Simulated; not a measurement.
Computed results, one entry a study.

```xyz
24
Lattice="2.689 0.000 0.000 -1.345 2.329 0.000 0.000 0.000 66.556" Properties=species:S:1:pos:R:3 subject="I(V) of Rh(111) / 4.25 Å vacuum / Rh(111)" method="plane-wave DFT, PBE, PAW files; density and current solved under bias between two reservoirs (Landauer), atoms on ideal sites; PAW set soft_1 (and 1 further level or step)" program="unnamed code" settings_of_one_run="cutoff 420 eV, 8×8×1 k-mesh, Fermi-Dirac occupations, smearing width 0.1 eV, left face Rh(111), right face Rh(111), gap 4.25 A, plane to plane, PAW set soft 1" cost="1 run, 14 min in all on 4 threads of Arm Neoverse V1, shared host (the runs of this entry)" notes="The program’s warnings: xc potential rough in thin density. On every other k-point the current differs by up to 5.1 % (at 1 V), a sign, though no proof, that the mesh serves. 1 further run is left out: refused by the program, or repeats without effect or without named leads." conductance_at_0_v="3.4e14 S/m²" current_density_at_0p3_v="9.31e13 A/m²" current_density_at_0p6_v="1.77e14 A/m²" current_density_at_1_v="2.67e14 A/m²" current_density_at_1p5_v="3.81e14 A/m²" current_density_at_2_v="4.90e14 A/m²" voltage_drop_at_2_v="1.85 V"
Rh    0.000    0.000    7.000
Rh    0.000    1.553    9.196
Rh    1.345    0.776   11.391
Rh    0.000    0.000   13.587
Rh    0.000    1.553   15.783
Rh    1.345    0.776   17.979
Rh    0.000    0.000   20.174
Rh    0.000    1.553   22.370
Rh    1.345    0.776   24.566
Rh    0.000    0.000   26.761
Rh    0.000    1.553   28.957
Rh    1.345    0.776   31.153
Rh    0.000    1.553   35.403
Rh    1.345    0.776   37.599
Rh    0.000    0.000   39.794
Rh    0.000    1.553   41.990
Rh    1.345    0.776   44.186
Rh    0.000    0.000   46.382
Rh    0.000    1.553   48.577
Rh    1.345    0.776   50.773
Rh    0.000    0.000   52.969
Rh    0.000    1.553   55.164
Rh    1.345    0.776   57.360
Rh    0.000    0.000   59.556
```

[Logs are printed without paths, hosts, clocks, repeated set-up lines and the standing remarks that a program may print on its own settings, such as how far it seeks lower states.]

[Hosts, paths, dates, database ids (printed as entryN), source tags and the programs' standing remarks are cut or masked in the printed files.]
